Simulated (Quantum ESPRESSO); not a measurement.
# antimonene, 1 layer: a series in the field along the normal, part 2 of 4

Wanted: a table for antimonene, 1 layer against the field along the normal, and what can be fitted to it.

Quantum ESPRESSO 7.5; plane-wave DFT, PBE, PseudoDojo fully relativistic norm-conserving pseudopotentials.

So far. Step 2 (Variable-cell relaxation of the reference):  The last row is no step: it is a fresh SCF in the final cell with a new plane-wave basis, +1 meV from the row before.

### 3. Self-consistent run, 0 V/Å

The self-consistent run of this member.

Level of this step: plane-wave DFT, PBE, PseudoDojo fully relativistic norm-conserving pseudopotentials (Quantum ESPRESSO 7.5).

Input file m0.scf.in:

```
&control
  prefix = 'm0.scf'
  outdir = './out'
  pseudo_dir = './pseudo'
  calculation = 'scf'
  tprnfor = .true.
  tefield = .true.
  dipfield = .true.
/
&system
  ibrav = 0
  nat = 2
  ntyp = 1
  ecutwfc = 72
  ecutrho = 288
  occupations = 'smearing'
  smearing = 'fd'
  degauss = 0.002
  edir = 3
  emaxpos = 0.97
  eopreg = 0.04
  eamp = 0.0
  noncolin = .true.
  lspinorb = .true.
  nbnd = 36
/
&electrons
  conv_thr = 1e-09
  mixing_beta = 0.4
  electron_maxstep = 120
  mixing_mode = 'plain'
/
ATOMIC_SPECIES
  Sb  121.7600  Sb.dojo-fr-pbe-0.4-standard.upf
CELL_PARAMETERS angstrom
  4.06394575000000 0.00000000000000 0.00000000000000
  -2.03197287500000 3.51948025900000 0.00000000000000
  0.00000000000000 0.00000000000000 18.65000000000000
ATOMIC_POSITIONS crystal
  Sb  0.666666666700 0.333333333300 0.455657859000
  Sb  0.333333333300 0.666666666700 0.544342141000
K_POINTS automatic
  6 6 1 0 0 0
```

Command:

```sh
$ OMP_NUM_THREADS=1 mpirun -n 4 pw.x -nk 2 -in m0.scf.in > m0.scf.out
```

Output:

```text
[banner, memory and clock lines left out]
Program PWSCF v.7.5 starts
[citation notice left out]

[...]
bravais-lattice index     =            0
     lattice parameter (alat)  =       7.6797  a.u.
     unit-cell volume          =    1800.1217 (a.u.)^3
     number of atoms/cell      =            2
     number of atomic types    =            1
     number of electrons       =        30.00
     number of Kohn-Sham states=           36
     kinetic-energy cutoff     =      72.0000  Ry
     charge density cutoff     =     288.0000  Ry
     scf convergence threshold =      1.0E-09
     mixing beta               =       0.4000
     number of iterations used =            8  plain     mixing
     Exchange-correlation= PBE
                           (   1   4   3   4   0   0   0)
     Non magnetic calculation with spin-orbit

[...]
PseudoPot. # 1 for Sb read from file:
     ./pseudo/Sb.dojo-fr-pbe-0.4-standard.upf
     Pseudo is Norm-conserving + core correction, Zval = 15.0
     Generated using ONCVPSP code by D. R. Hamann
     Using radial grid of 1468 points, 10 beta functions with:
                l(1) =   0
                l(2) =   0
                l(3) =   1
                l(4) =   1
                l(5) =   1
                l(6) =   1
                l(7) =   2
                l(8) =   2
                l(9) =   2
               l(10) =   2

     atomic species   valence    mass     pseudopotential
     Sb               15.00   121.76000     Sb( 1.00)

     No symmetry found

[...]
number of k points=    20  Fermi-Dirac smearing, width (Ry)=  0.0020
[...]
Dense  grid:   148541 G-vectors     FFT dimensions: (  45,  45, 192)

     Initial potential from superposition of free atoms

     starting charge      29.9988, renormalised to      30.0000

     negative rho (up, down):  7.939E-06 0.000E+00

     Adding external electric field

     Computed dipole along edir(3) :
        Dipole               -0.0000 Ry au,         -0.0000 Debye
        Dipole field         -0.0000 Ry au,

        Potential amp.        0.0000 Ry
        Total length         33.8337 bohr

     Starting wfcs are   36 randomized atomic wfcs

     per-process dynamical memory:   193.6 Mb

     Self-consistent Calculation

     iteration #  1     ecut=    72.00 Ry     beta= 0.40
     Davidson diagonalization with overlap
     ethr =  1.00E-02,  avg # of iterations =  2.6

     Threshold (ethr) on eigenvalues was too large:
     Diagonalizing with lowered threshold

     Davidson diagonalization with overlap
     ethr =  5.97E-05,  avg # of iterations =  4.3

     negative rho (up, down):  2.499E-06 0.000E+00

     Adding external electric field

     Computed dipole along edir(3) :
        Dipole                0.0000 Ry au,          0.0001 Debye
        Dipole field          0.0000 Ry au,

        Potential amp.       -0.0000 Ry
        Total length         33.8337 bohr

     total energy              =    -363.68136071 Ry
     estimated scf accuracy    <       0.01928670 Ry

     iteration #  2     ecut=    72.00 Ry     beta= 0.40
[...]
negative rho (up, down):  8.718E-08 0.000E+00

[...]
Dipole               -0.0001 Ry au,         -0.0003 Debye
[...]
total energy              =    -363.68088596 Ry
     estimated scf accuracy    <       0.00519612 Ry

     iteration #  3     ecut=    72.00 Ry     beta= 0.40
[...]
Dipole                0.0006 Ry au,          0.0016 Debye
[...]
total energy              =    -363.68132823 Ry
     estimated scf accuracy    <       0.00016727 Ry

     iteration #  4     ecut=    72.00 Ry     beta= 0.40
[...]
Dipole               -0.0023 Ry au,         -0.0058 Debye
[...]
total energy              =    -363.68136689 Ry
     estimated scf accuracy    <       0.00001398 Ry

     iteration #  5     ecut=    72.00 Ry     beta= 0.40
[...]
Dipole                0.0007 Ry au,          0.0017 Debye
[...]
total energy              =    -363.68136774 Ry
     estimated scf accuracy    <       0.00001618 Ry

     iteration #  6     ecut=    72.00 Ry     beta= 0.40
[...]
Dipole               -0.0000 Ry au,         -0.0000 Debye
[...]
total energy              =    -363.68136934 Ry
     estimated scf accuracy    <       0.00000244 Ry

     iteration #  7     ecut=    72.00 Ry     beta= 0.40
[...]
Dipole               -0.0000 Ry au,         -0.0000 Debye
[...]
total energy              =    -363.68136968 Ry
     estimated scf accuracy    <       0.00000006 Ry

     iteration #  8     ecut=    72.00 Ry     beta= 0.40
[...]
Dipole                0.0000 Ry au,          0.0000 Debye
[...]
total energy              =    -363.68136970 Ry
     estimated scf accuracy    <       0.00000002 Ry

     iteration #  9     ecut=    72.00 Ry     beta= 0.40
[...]
Dipole                0.0000 Ry au,          0.0000 Debye
[...]
total energy              =    -363.68136971 Ry
     estimated scf accuracy    <          2.3E-09 Ry

     iteration # 10     ecut=    72.00 Ry     beta= 0.40
[...]
Dipole                0.0000 Ry au,          0.0000 Debye
[...]
End of self-consistent calculation

          k = 0.0000 0.0000 0.0000 ( 18581 PWs)   bands (ev):

   -30.6905 -30.6905 -30.6532 -30.6532 -30.6490 -30.6490 -30.6093 -30.6093
   -29.4703 -29.4703 -29.4611 -29.4611 -29.4526 -29.4526 -29.3403 -29.3403
   -29.3391 -29.3391 -29.3298 -29.3298 -12.8774 -12.8774  -7.8456  -7.8456
    -2.3497  -2.3497  -1.5025  -1.5025  -1.0893  -1.0893   0.2182   0.2182
     1.1985   1.1985   1.6659   1.6659

          k = 0.0000 0.1925 0.0000 ( 18604 PWs)   bands (ev):

   -30.6880 -30.6880 -30.6596 -30.6596 -30.6400 -30.6400 -30.6097 -30.6097
   -29.4715 -29.4715 -29.4568 -29.4568 -29.4442 -29.4442 -29.3504 -29.3504
   -29.3439 -29.3438 -29.3281 -29.3281 -12.5725 -12.5725  -7.8370  -7.8370
    -3.3066  -3.3066  -2.2118  -2.2118  -1.7917  -1.7917   0.3305   0.3305
     1.8125   1.8125   2.0505   2.0505

[...]
the Fermi energy is    -0.6760 ev

!    total energy              =    -363.68136971 Ry
     estimated scf accuracy    <          9.2E-10 Ry
     smearing contrib. (-TS)   =      -0.00000000 Ry
     internal energy E=F+TS    =    -363.68136970 Ry

     The total energy is F=E-TS. E is the sum of the following terms:
     one-electron contribution =   -1027.81636665 Ry
     hartree contribution      =     517.43770620 Ry
     xc contribution           =     -90.82510005 Ry
     ewald contribution        =     237.52239079 Ry
     electric field correction =       0.00000000 Ry

     convergence has been achieved in  10 iterations

     Forces acting on atoms (cartesian axes, Ry/au):

     atom    1 type  1   force =    -0.00000021   -0.00000005   -0.00163570
     atom    2 type  1   force =     0.00000021    0.00000005    0.00163570

     Total force =     0.002313     Total SCF correction =     0.000158

[...]
```

The job ended after 2.3 min (4 MPI ranks of Intel Xeon 6975P-C (Granite Rapids), shared host; peak memory 1.3 GiB).

This step gave:

```
free energy                          : -4948.1371 eV
Fermi energy                         : -0.676 eV
dipole along the normal              : 0 e·Å
valence top, on the run's zero       : -1.089 eV
conduction bottom, on the run's zero : -0.2137 eV
gap by band count                    : 0.8755 eV
```

### 4. Electrostatic potential, 0 V/Å

plot_num = 11 writes the bare and Hartree potential, from which vacuum levels or, in a crystal, the mean potential are read.

Input file m0.pot.in:

```
&inputpp
  prefix = 'm0.scf'
  outdir = './out'
  filplot = 'm0.pot.dat'
  plot_num = 11
/
```

Command:

```sh
$ OMP_NUM_THREADS=1 mpirun -n 4 pp.x -in m0.pot.in > m0.pot.out
```

Output:

```text
[banner, memory and clock lines left out]
Program POST-PROC v.7.5 starts

          URL

     ./out/m0.scf.save/

     IMPORTANT: XC functional enforced from input :
     Exchange-correlation= PBE
                           (   1   4   3   4   0   0   0)
     Any further DFT definition will be discarded
     Please, verify this is what you really want

     Adding external electric field

     Computed dipole along edir(3) :
        Dipole                0.0000 Ry au,          0.0000 Debye
        Dipole field          0.0000 Ry au,

        Potential amp.       -0.0000 Ry
        Total length         33.8337 bohr

     Calling punch_plot, plot_num =  11

     Adding external electric field

     Computed dipole along edir(3) :
        Dipole                0.0000 Ry au,          0.0000 Debye
        Dipole field          0.0000 Ry au,

        Potential amp.       -0.0000 Ry
        Total length         33.8337 bohr

     Writing data to file  m0.pot.dat
     Message from routine chdens:
     namelist plot not found or invalid, exiting
```

The job ended after 1.5 s (4 MPI ranks; peak memory 0.09 GiB; 4.5 s of CPU time).

This step gave:

| Quantity | Value |
| --- | --- |
| slope of the potential above | 1.33e-4 eV/Å |
| upper vacuum line continued to the top atoms, over the valence top | 4.400 eV |
| slope of the potential below | -1.08e-4 eV/Å |
| lower vacuum line continued to the bottom atoms, over the valence top | 4.400 eV |
| vacuum level at the upper face over the valence top of the mesh | 4.401 eV |
| vacuum level at the lower face over the valence top of the mesh | 4.401 eV |

Electrostatic potential energy of an electron, with the sawtooth; zero at the highest filled level of the SCF mesh. Table of potential energy, planar mean by z:

z (Å), potential energy, planar mean (eV) and a bar from the least value:
```
      0.0        4.4 ##############################
      0.5        4.4 ##############################
      1.0        4.4 ##############################
      1.5        4.4 ##############################
      2.0        4.4 ##############################
      2.5        4.4 ##############################
      3.0        4.4 ##############################
      3.5        4.4 ##############################
      4.0        4.4 ##############################
      4.5        4.4 ##############################
      5.0        4.4 ##############################
      5.5        4.4 ##############################
      6.0        4.3 ##############################
      6.5        4.2 ##############################
      7.0        3.5 #############################
      7.5        1.2 #########################
      8.0       -6.2 ############
      8.5      -13.7 
      9.0       -7.8 ##########
      9.5       -5.9 #############
     10.0      -13.1 #
     10.5       -9.4 #######
     11.0       -0.3 ######################
     11.5        3.1 ############################
     12.0        4.0 #############################
     12.5        4.3 ##############################
     13.0        4.4 ##############################
     13.5        4.4 ##############################
     14.0        4.4 ##############################
     14.5        4.4 ##############################
     15.0        4.4 ##############################
     15.5        4.4 ##############################
     16.0        4.4 ##############################
     16.5        4.4 ##############################
     17.0        4.4 ##############################
     17.5        4.4 ##############################
     18.0        4.4 ##############################
     18.5        4.4 ##############################
```

(Part 2 of 4 ends here.)

[Logs are printed without paths, hosts, clocks, repeated set-up lines and the standing remarks that a program may print on its own settings, such as how far it seeks lower states.]

[Hosts, paths, dates, database ids (printed as entryN), source tags and the programs' standing remarks are cut or masked in the printed files.]

[Maps of the electrostatic potential energy from the unnamed code leave out the sawtooth potential of an applied field or a dipole correction, so their vacuum need not be flat; planar profiles and work functions include it.]
